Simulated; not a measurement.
**Simulated STM of Pt(210)**

Aim: Tersoff-Hamann images and vacuum spectra of Pt(210).

Main program and level: unnamed code; plane-wave DFT, LDA, built-in PAW, in the first sound run; inputs show where later runs differ.

Report form: the programs' logs are mostly left out.

### 1. Set-up

The cell holds 11 atoms: 11 Pt. Its edges and angles: a = 3.920 Å, b = 4.801 Å, c = 25.765 Å, α = 90.0°, β = 90.0°, γ = 114.1°. Vacuum lies along c.

Structure file:

```cif
data_structure
_symmetry_space_group_name_H-M 'P 1'
_symmetry_Int_Tables_number 1
_cell_length_a 3.9200
_cell_length_b 4.8010
_cell_length_c 25.7654
_cell_angle_alpha 90.000
_cell_angle_beta 90.000
_cell_angle_gamma 114.095
_cell_volume 442.65
loop_
_atom_site_label
_atom_site_type_symbol
_atom_site_fract_x
_atom_site_fract_y
_atom_site_fract_z
_atom_site_occupancy
Pt1 Pt 0.10000 0.20000 0.32990 1
Pt2 Pt 0.80000 0.60000 0.36392 1
Pt3 Pt 0.50000 0.00000 0.39794 1
Pt4 Pt 0.20000 0.40000 0.43196 1
Pt5 Pt 0.90000 0.80000 0.46598 1
Pt6 Pt 0.60000 0.20000 0.50000 1
Pt7 Pt 0.30000 0.60000 0.53402 1
Pt8 Pt 0.00000 0.00000 0.56804 1
Pt9 Pt 0.70000 0.40000 0.60206 1
Pt10 Pt 0.40000 0.80000 0.63608 1
Pt11 Pt 0.10000 0.20000 0.67010 1
```

### 2. Relaxing the slab

The structure is relaxed first, because levels and dipoles at a surface follow the positions of the outer atoms.

Contents of input.yaml:

```yaml
crystal:
  lattice:
    - [3.92, 0.0, 0.0]
    - [-1.96, 4.38269324, 0.0]
    - [0.0, 0.0, 25.7653864718]
  atoms:
    - { symbol: Pt, position: [0.1, 0.2, 0.3298999613] }
    - { symbol: Pt, position: [0.8, 0.6, 0.363919969] }
    - { symbol: Pt, position: [0.5, 0.0, 0.3979399768] }
    - { symbol: Pt, position: [0.2, 0.4, 0.4319599845] }
    - { symbol: Pt, position: [0.9, 0.8, 0.4659799923] }
    - { symbol: Pt, position: [0.6, 0.2, 0.5] }
    - { symbol: Pt, position: [0.3, 0.6, 0.5340200077] }
    - { symbol: Pt, position: [0.0, 0.0, 0.5680400155] }
    - { symbol: Pt, position: [0.7, 0.4, 0.6020600232] }
    - { symbol: Pt, position: [0.4, 0.8, 0.636080031] }
    - { symbol: Pt, position: [0.1, 0.2, 0.6701000387] }
kpoints:
  mp_grid: { grid: [8, 6, 1] }
hamiltonian:
  xc: lda
scf:
  occupations: { method: fermi_dirac, width: 0.1 }
  convergence: { dr2_threshold: 1.0e-08 }
efield:
  axis: 3
  dipole_correction: true
  ramp_position: 0.97
  ramp_width: 0.06
relax:
  f_tol: 0.015
  max_steps: 90
  constraints: [{ sites: [0, 1, 2] }]
output:
  write_potential: true
  write_density: true
  volumetric_format: npy
```

Started as:

```bash
dft run input.yaml --threads 4 --pin off --max-ram 6144MiB --backend cpu --events-out ev --progress --plain --runs-dir out
```

Wall time 1.9 min (4 threads of Intel Xeon Platinum 8488C (Sapphire Rapids), shared host); peak memory 1.8 GiB.

Relaxation path:

| step | energy less that of the first step (eV) | largest force component (eV/Å) |
| --- | --- | --- |
| 1 | 0.0000 | 1.9547 |
| 2 | -0.2645 | 0.6629 |
| 3 | -0.3346 | 0.1427 |
| 4 | -0.3417 | 0.0422 |
| 5 | -0.3424 | 0.0106 |

The atoms that moved most (Å):

| atom | dx | dy | dz | length |
| --- | --- | --- | --- | --- |
| Pt11 | -0.001 | 0.086 | -0.331 | 0.342 |
| Pt9 | -0.001 | 0.189 | -0.010 | 0.190 |
| Pt10 | 0.000 | 0.138 | -0.091 | 0.166 |
| Pt8 | -0.001 | 0.075 | -0.148 | 0.166 |
| Pt7 | 0.001 | 0.052 | -0.085 | 0.099 |
| Pt6 | 0.000 | 0.082 | -0.045 | 0.093 |
| Pt5 | 0.000 | 0.058 | -0.041 | 0.071 |
| Pt4 | 0.001 | 0.021 | -0.050 | 0.055 |

This step gave:

- energy at zero smearing: -134689.1501 eV
- work function, upper face: 5.617 eV
- work function, lower face: 5.513 eV
- dipole along the normal: -0.009824 e·Å
- step between the vacuum levels: 0.1035 eV

The relaxation took 5 steps and lowered the energy by 0.34 eV; the largest force on the free atoms ends at 0.011 eV/Å.

The work function of the upper face is 5.62 eV.

### 3. Band densities for the images

This step: plane-wave DFT, LDA, built-in PAW; Tersoff-Hamann images.

In the Tersoff-Hamann model the current follows the density of the states between the Fermi level and the bias, at the tip's place. That density is a faint tail, so the mesh is dense, empty bands are added and converged tightly, and narrow windows give the spectrum.

Contents of input.yaml:

```yaml
crystal:
  lattice:
    - [3.92, 0.0, 0.0]
    - [-1.96, 4.38269324, 0.0]
    - [0.0, 0.0, 25.7653864718]
  atoms:
    - { symbol: Pt, position: [0.1, 0.2, 0.3298999613] }
    - { symbol: Pt, position: [0.8, 0.6, 0.363919969] }
    - { symbol: Pt, position: [0.5, 0.0, 0.3979399768] }
    - { symbol: Pt, position: [0.2025233847, 0.4047620183, 0.4300043002] }
    - { symbol: Pt, position: [0.9064672025, 0.8131619366, 0.4643723681] }
    - { symbol: Pt, position: [0.6092679169, 0.2186550892, 0.4982589461] }
    - { symbol: Pt, position: [0.306131649, 0.6118426061, 0.5307311492] }
    - { symbol: Pt, position: [0.0083789104, 0.0171025323, 0.5623116479] }
    - { symbol: Pt, position: [0.7214681052, 0.4432208804, 0.6016745211] }
    - { symbol: Pt, position: [0.4157625548, 0.8315971817, 0.6325442827] }
    - { symbol: Pt, position: [0.1095217182, 0.219611033, 0.6572444907] }
kpoints:
  mp_grid: { grid: [16, 14, 1] }
hamiltonian:
  xc: lda
scf:
  occupations: { method: fermi_dirac, width: 0.05 }
  convergence: { dr2_threshold: 1.0e-09 }
  n_extra_bands: 23
efield:
  axis: 3
  dipole_correction: true
  ramp_position: 0.97
  ramp_width: 0.06
output:
  band_densities:
    - { e_range: [-0.3, 0] }
    - { e_range: [-1.0, 0] }
    - { e_range: [-2.0, 0] }
    - { e_range: [0, 0.3] }
    - { e_range: [0, 1.0] }
    - { e_range: [0, 2.0] }
    - { e_range: [-2.0, -1.8] }
    - { e_range: [-1.8, -1.6] }
    - { e_range: [-1.6, -1.4] }
    - { e_range: [-1.4, -1.2] }
    - { e_range: [-1.2, -1.0] }
    - { e_range: [-1.0, -0.8] }
    - { e_range: [-0.8, -0.6] }
    - { e_range: [-0.6, -0.4] }
    - { e_range: [-0.4, -0.2] }
    - { e_range: [-0.2, 0.0] }
    - { e_range: [0.0, 0.2] }
    - { e_range: [0.2, 0.4] }
    - { e_range: [0.4, 0.6] }
    - { e_range: [0.6, 0.8] }
    - { e_range: [0.8, 1.0] }
    - { e_range: [1.0, 1.2] }
    - { e_range: [1.2, 1.4] }
    - { e_range: [1.4, 1.6] }
    - { e_range: [1.6, 1.8] }
    - { e_range: [1.8, 2.0] }
  band_residual_tolerance: 0.0001
  dos: { projected: true, e_range: [-5, 4] }
  write_potential: true
  write_density: true
  volumetric_format: npy
```

The job ended after 3 min (4 threads; peak memory 5.8 GiB; 12 min of CPU time).

Numbers from this step:

```yaml
energy_at_zero_smearing: -134689.1191 eV
work_function_upper_face: 5.607 eV
work_function_lower_face: 5.507 eV
dipole_along_the_normal: -0.009440 e·Å
decay_constant_at_minus_0p3_v: 1.355 Å⁻¹
decay_constant_at_minus_1_v: 1.375 Å⁻¹
decay_constant_at_minus_2_v: 1.397 Å⁻¹
decay_constant_at_plus_0p3_v: 1.251 Å⁻¹
decay_constant_at_plus_1_v: 1.223 Å⁻¹
decay_constant_at_plus_2_v: 1.123 Å⁻¹
step_between_the_vacuum_levels: 0.09943 eV
```

Tip height over the top atom over a1 and a2. Constant current at the density 7.626e-05 e/Å^3, sample bias +0.3 V.

Ten even steps from '0' (2.59 Å) to '9' (3.29 Å):
```
555555444333333333444555555
444433333222222233333444444
222222222222222222222222222
111111122222222211111111111
011111222222222111110000000
111222333333322211100000000
223334444444433221100000011
344555566555544332111111123
556667777766654433222222344
677788888777665443333334456
788899998887765544334455667
899999999887766554445566778
999999999887766555555667889
999999998887665555556677889
999999988776655555566778889
999988887766554445566778888
888877766655444444556677788
777666655444333344455666677
```
Columns: a1 from 0 to 0.963; rows upwards: a2 from 0 to 0.944.

Tip height over the top atom over a1 and a2. Constant current at the density 2.235e-04 e/Å^3, sample bias +1 V.

Values in Å, 12 rows by 16 columns, each cell a mean:
```
2.98 2.97 2.95 2.92 2.89 2.87 2.85 2.84 2.84 2.86 2.88 2.91 2.94 2.96 2.97 2.98
2.85 2.85 2.84 2.82 2.81 2.80 2.80 2.80 2.80 2.81 2.82 2.83 2.84 2.85 2.86 2.86
2.73 2.74 2.76 2.77 2.78 2.79 2.79 2.78 2.78 2.76 2.75 2.74 2.73 2.72 2.72 2.72
2.72 2.75 2.78 2.81 2.83 2.83 2.83 2.82 2.79 2.76 2.73 2.70 2.68 2.66 2.67 2.69
2.81 2.86 2.90 2.93 2.94 2.94 2.93 2.90 2.86 2.81 2.76 2.72 2.69 2.69 2.72 2.76
2.94 2.99 3.02 3.05 3.05 3.04 3.02 2.98 2.93 2.87 2.82 2.78 2.77 2.78 2.83 2.88
3.09 3.12 3.15 3.16 3.16 3.14 3.10 3.05 3.00 2.94 2.89 2.87 2.88 2.92 2.97 3.03
3.17 3.20 3.22 3.22 3.21 3.18 3.14 3.08 3.03 2.97 2.94 2.94 2.96 3.01 3.07 3.12
3.23 3.25 3.26 3.25 3.22 3.19 3.14 3.08 3.03 2.99 2.98 3.00 3.04 3.10 3.15 3.19
3.24 3.25 3.25 3.23 3.19 3.15 3.10 3.05 3.00 2.98 2.99 3.02 3.07 3.12 3.17 3.21
3.19 3.19 3.18 3.15 3.11 3.07 3.02 2.98 2.95 2.95 2.98 3.02 3.06 3.11 3.15 3.18
3.12 3.11 3.09 3.06 3.02 2.98 2.94 2.91 2.91 2.92 2.95 2.98 3.02 3.06 3.09 3.11
```
Columns: a1 from 0 to 0.963; rows upwards: a2 from 0 to 0.944.

Tip height over the top atom over a1 and a2. Constant current at the density 4.789e-05 e/Å^3, sample bias -0.3 V.

Values in Å, 12 rows by 16 columns, each cell a mean:
```
3.00 2.99 2.96 2.92 2.88 2.84 2.81 2.79 2.80 2.82 2.86 2.90 2.94 2.98 3.00 3.01
2.86 2.84 2.83 2.81 2.79 2.77 2.76 2.76 2.77 2.78 2.80 2.82 2.84 2.85 2.86 2.86
2.70 2.72 2.73 2.74 2.75 2.76 2.76 2.76 2.75 2.73 2.72 2.71 2.69 2.69 2.69 2.69
2.67 2.71 2.75 2.78 2.80 2.81 2.81 2.79 2.76 2.73 2.68 2.65 2.61 2.60 2.60 2.63
2.78 2.83 2.88 2.91 2.93 2.93 2.91 2.88 2.83 2.77 2.71 2.65 2.61 2.61 2.65 2.71
2.92 2.97 3.01 3.04 3.04 3.03 3.01 2.96 2.91 2.84 2.76 2.71 2.69 2.72 2.78 2.85
3.09 3.13 3.16 3.17 3.16 3.14 3.10 3.05 2.98 2.90 2.84 2.81 2.82 2.88 2.95 3.02
3.19 3.22 3.24 3.24 3.22 3.19 3.14 3.08 3.01 2.94 2.89 2.88 2.92 3.00 3.07 3.13
3.26 3.28 3.28 3.27 3.24 3.20 3.14 3.07 3.00 2.94 2.93 2.96 3.02 3.10 3.16 3.21
3.27 3.28 3.28 3.25 3.22 3.17 3.10 3.03 2.97 2.93 2.95 3.00 3.06 3.14 3.19 3.24
3.23 3.23 3.21 3.18 3.13 3.07 3.01 2.94 2.91 2.90 2.94 3.00 3.07 3.13 3.18 3.21
3.15 3.14 3.12 3.08 3.03 2.97 2.91 2.87 2.85 2.87 2.92 2.98 3.04 3.09 3.12 3.14
```
Columns: a1 from 0 to 0.963; rows upwards: a2 from 0 to 0.944.

Tip height over the top atom over a1 and a2. Constant current at the density 2.255e-04 e/Å^3, sample bias -2 V.

Ten even steps from '_' (2.65 Å) to '@' (3.22 Å):
```
########********++++++++++++++++++++++********########
****++++++++++++++++==========++++++++++++++++********
======================================================
--------------================------------------------
::::::::--------==========--------::::::..............
..::::------============------::::::....____________..
::::----==================----::::....______________..
----====++++++++++++++++====----::....__________....::
==++++++**************++++====--::::..........::::----
++****##############****++++====--::::::::::::--====++
######%%%%%%%%%%%%####****++++====----------====++****
%%%%%%@@@@@@@@%%%%%%####****++++==========++++****####
@@@@@@@@@@@@@@@@%%%%%%##****++++++==++++++****####%%%%
@@@@@@@@@@@@@@@@%%%%%%##****++++++++++++****##%%%%%%@@
@@@@@@@@@@@@@@@@%%%%####****++++++++****####%%%%%%@@@@
@@@@@@@@@@@@%%%%%%####******++++++******####%%%%@@@@@@
@@@@@@@@%%%%%%######******++++++++******####%%%%%%@@@@
%%%%%%%%########******++++++++++++******########%%%%%%
```
Columns: a1 from 0 to 0.963; rows upwards: a2 from 0 to 0.944.

Density over a1 and a2. Constant height 5 Å over the top atom, sample bias +0.3 V.

Ten even steps from '_' (3.99 × 1e-7 e/Å³) to '@' (6.98 × 1e-7 e/Å³):
```
====----------::::::::........::::::::::--------======
::::::::::::..........................::::::::::::::::
..............____________________....................
______________________________________________________
______________________________________________________
________......................________________________
__......::::::::::::::::::........____________________
::::::--------------------::::::......__________......
----======++++++++++======----::::::............::::::
==++++**************++++++==------::::::::::::------==
**######%%%%%%%%####****++++====--------------====++++
##%%%%@@@@@@@@%%%%####****++======------======++****##
%%@@@@@@@@@@@@@@%%%%##****++++============++++**####%%
@@@@@@@@@@@@@@%%%%####**++++============++++**####%%%%
@@@@@@@@@@@@%%%%##****++++============++++****####%%%%
%%%%%%%%%%####****++++========--========++++****####%%
########****++++++====--------------======++++******##
++++++++++======------::::::::::::------======++++++++
```
Columns: a1 from 0 to 0.963; rows upwards: a2 from 0 to 0.944.

Table of local density of states 4 A over the top atom by energy, zero at the Fermi level; values in e/(Å³ eV):

| energy (eV) | mean over the cell | over Pt (atom 11) |
| --- | --- | --- |
| -1.90 | 2.2e-6 | 2.7e-6 |
| -1.70 | 2.5e-6 | 3.4e-6 |
| -1.50 | 3.2e-6 | 4.0e-6 |
| -1.30 | 7.7e-6 | 1.0e-5 |
| -1.10 | 1.0e-5 | 1.6e-5 |
| -0.90 | 8.2e-6 | 1.2e-5 |
| -0.70 | 7.2e-6 | 1.0e-5 |
| -0.50 | 7.6e-6 | 1.3e-5 |
| -0.30 | 6.8e-6 | 1.1e-5 |
| -0.10 | 1.3e-5 | 2.4e-5 |
| 0.10 | 2.1e-5 | 3.5e-5 |
| 0.30 | 2.9e-5 | 4.5e-5 |
| 0.50 | 1.9e-5 | 2.8e-5 |
| 0.70 | 1.7e-5 | 2.5e-5 |
| 0.90 | 1.3e-5 | 1.9e-5 |
| 1.10 | 9.9e-6 | 1.5e-5 |
| 1.30 | 1.3e-5 | 2.0e-5 |
| 1.50 | 1.1e-5 | 1.8e-5 |
| 1.70 | 5.0e-5 | 6.5e-5 |
| 1.90 | 7.2e-5 | 9.6e-5 |

States from 0 to 1 eV. Planar mean of the window's density against height over the top atom:

| height over the top atom (Å) | planar mean of the window's density (e/Å³) |
| --- | --- |
| 1.50 | 0.00656 |
| 1.75 | 0.00392 |
| 2.00 | 0.00228 |
| 2.25 | 0.00129 |
| 2.50 | 7.3e-4 |
| 2.75 | 4.0e-4 |
| 3.00 | 2.2e-4 |
| 3.25 | 1.2e-4 |
| 3.50 | 6.7e-5 |
| 3.75 | 3.6e-5 |
| 4.00 | 2.0e-5 |
| 4.25 | 1.1e-5 |
| 4.50 | 5.8e-6 |
| 4.75 | 3.1e-6 |
| 5.00 | 1.7e-6 |
| 5.25 | 9.1e-7 |
| 5.50 | 4.9e-7 |
| 5.75 | 2.7e-7 |
| 6.00 | 1.4e-7 |
| 6.25 | 7.8e-8 |
| 6.50 | 4.2e-8 |
| 6.75 | 2.3e-8 |
| 7.00 | 1.2e-8 |

Projected DOS per atom over height of the atomic layer and energy from the Fermi level. Layers: Pt Pt Pt Pt Pt Pt Pt Pt Pt Pt Pt from below.

Ten even steps from '_' (0.16 states/eV) to '@' (2.73 states/eV), each cell a mean:
```
______________________
______________________
______________________
______________________
______________________
______________________
______________________
______________________
::..............::::::
##**++**********++++++
%%++++++==**====++++**
@@**==++--::--====++##
@@**==------======++%%
##====----++==--==++**
**++==----==----==**++
##====------==--==++++
%%**--====--==----**++
****==============**++
++**##**######++++==++
--++++====****==++==**
::++====++====++**==++
..======----==++====--
```
Columns: height of the atomic layer (Å) from 8.5 to 16.9 (not evenly spaced); rows upwards: energy from the Fermi level (eV) from -4.97 to 3.92.

Band density in the ca plane at fractional y = 0.200, with atoms of Pt within 0.2 Å of it.

Ten steps, logarithmic in the rise over the least value, from '0' (0.00 Å⁻³) to '9' (0.30 Å⁻³), each cell a mean:
```
00135688873023342122213443214788753210000000
00123455421232211466642222211345542100000000
00011222113554313788875212332112221000000000
00001111124566424899996213343211110000000000
00001121113555414899985213333211111000000000
00012343212443212578763112221123332100000000
00124577652122221244422332112566643100000000
00135799985124443111114554215898864210000000
00246899996135554200025676326998874210000000
00236899995134554100024665326998874210000000
```
Columns run along c (16.0 Å, from fractional 0.23 to 0.85 of the cell), rows up along a (3.9 Å). Atoms in or near the plane, at fractional coordinates: Pt at (0.33, 0.10), Pt at (0.50, 0.61), Pt at (0.66, 0.11).

Band density in the ca plane at fractional y = 0.200, with atoms of Pt within 0.2 Å of it.

Ten steps, logarithmic in the rise over the least value, from '0' (0.00 × 1e-1 Å⁻³) to '9' (9.76 × 1e-1 Å⁻³), each cell a mean:
```
00124688873123432122213444214788753200000000
00013455431222211356532222211345542100000000
00011222112444213578763112332122221000000000
00001111123555414788885213443211111000000000
00001121113555313788874213333211211000000000
00012344311333212467752112221133332100000000
00123577652122222234422333213566643100000000
00135799985124543111123554225898864210000000
00135899996235654200024665326999874210000000
00135899985124553200024565326999864210000000
```
Columns run along c (16.0 Å, from fractional 0.23 to 0.85 of the cell), rows up along a (3.9 Å). Atoms in or near the plane, at fractional coordinates: Pt at (0.33, 0.10), Pt at (0.50, 0.61), Pt at (0.66, 0.11).

Band density in the ca plane at fractional y = 0.200, with atoms of Pt within 0.2 Å of it.

Ten steps, logarithmic in the rise over the least value, from '0' (0.0 Å⁻³) to '9' (1.6 Å⁻³), each cell a mean:
```
00124689874123432223323444214788753200000000
00013456542233222356642222212455532100000000
00011233222454313578864223332222221000000000
00001111124566424788885223443211111000000000
00001222123555423688875223443212211000000000
00012344322343212468753222322234331100000000
00123577753123322245432333213567643100000000
00125799985224543211124555326898864200000000
00135899996335654310135666337999974210000000
00135899986224554210124565336999874210000000
```
Columns run along c (16.0 Å, from fractional 0.23 to 0.85 of the cell), rows up along a (3.9 Å). Atoms in or near the plane, at fractional coordinates: Pt at (0.33, 0.10), Pt at (0.50, 0.61), Pt at (0.66, 0.11).

By hand: a state at energy E under a flat barrier decays with κ = 0.512 √(barrier in eV) Å⁻¹. For the window at +0.3 V the mean barrier is 5.61 − (+0.15) = 5.46 eV, so κ = 1.20 Å⁻¹ for states at the zone centre; the fit gives 1.25 Å⁻¹. It is larger, as for states with momentum along the surface, which decay faster.

Over the biases and setpoints the corrugation runs from 0.18 to 0.71 Å.

(Continued in part 2 of 2.)

[Logs are printed without paths, hosts, clocks, repeated set-up lines and the standing remarks that a program may print on its own settings, such as how far it seeks lower states.]

[Hosts, paths, dates, database ids (printed as entryN), source tags and the programs' standing remarks are cut or masked in the printed files.]
